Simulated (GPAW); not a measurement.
# Ca(111): dipole along the normal against field, fitted and tested on a withheld row

System: Ca(111), 7 Ca in the cell. Cell as run: a = 3.946, b = 3.946, c = 33.330 Å, angles 90.0, 90.0, 60.0°, 7 atoms. From the study “A 7-layer slab of Ca(111) in an electric field”.

Method: GPAW, PAW setups; slab in vacuum, relaxation; induced dipole against applied field (GPAW 26.7.0). Settings shared by all rows: cutoff 400 eV. The in-plane lattice was kept as typed, which isn't the functional's own and leaves some strain; spin-orbit coupling and temperature are left out.

The table, with one value held back:

```
field (V/Å)  dipole along the normal (e·Å)
       -0.2                        -0.3622
       -0.1                        -0.1797
      -0.05                        -0.0886
          0                         0.0026
       0.05                         0.0937
        0.1                              ?
        0.2                         0.3672
        0.3                         0.5499
```

Fit the rows given and predict the dipole along the normal at field = 0.1 V/Å.

**Law.** In a weak field the induced dipole is proportional to the field, so the points should lie on a straight line whose intercept is the permanent dipole. In symbols, p = c0 + c1 F, with dipole along the normal in e·Å.

**Fit.** Least squares on 7 rows: the means are 0.0285714 for F and 0.0547 for the value; the sums about the means are Sxx = 0.179286 and Sxy = 0.326995. So c1 = Sxy/Sxx = 1.82388 and c0 = 0.0547 − c1 × 0.0285714 = 0.0025892.

| field (V/Å) | computed | fit | computed − fit |
| --- | --- | --- | --- |
| -0.2 | -0.3622 | -0.36219 | -0.00001 |
| -0.1 | -0.1797 | -0.17980 | 0.00010 |
| -0.05 | -0.0886 | -0.08860 | 0.00000 |
| 0 | 0.0026 | 0.00259 | 0.00001 |
| 0.05 | 0.0937 | 0.09378 | -0.00008 |
| 0.2 | 0.3672 | 0.36737 | -0.00017 |
| 0.3 | 0.5499 | 0.54975 | 0.00015 |

The slope, 1.82 e Å²/V, is the response of the cell; times 14.40 eV Å it is a polarisability volume α of 26.3 Å³. Over the cell's area of 13.48 Å², 4πα/A = 24.5 Å, which in a slab model is d (1 − 1/ε).

**Prediction.** At field = 0.1 V/Å the law predicts 0.18498 e·Å. The computed value is 0.1849 e·Å, 0.00008 below the prediction (under 0.1 % of it). The row lies between fitted rows, so this is an interpolation. The miss is smaller than the rms residual of the fit, 0.00010.

Measured cost of this study's runs, whether or not they are used above (GPAW, whole script, PBE, Ca, 7 atoms, k-mesh 9×9, cutoff 400 eV): 8 runs, 3.8 to 10 min each, on 1 thread of Intel Xeon Platinum 8488C (Sapphire Rapids), shared host.

[Logs are printed without paths, hosts, clocks, repeated set-up lines and the standing remarks that a program may print on its own settings, such as how far it seeks lower states.]

[Hosts, paths, dates, database ids (printed as entryN), source tags and the programs' standing remarks are cut or masked in the printed files.]
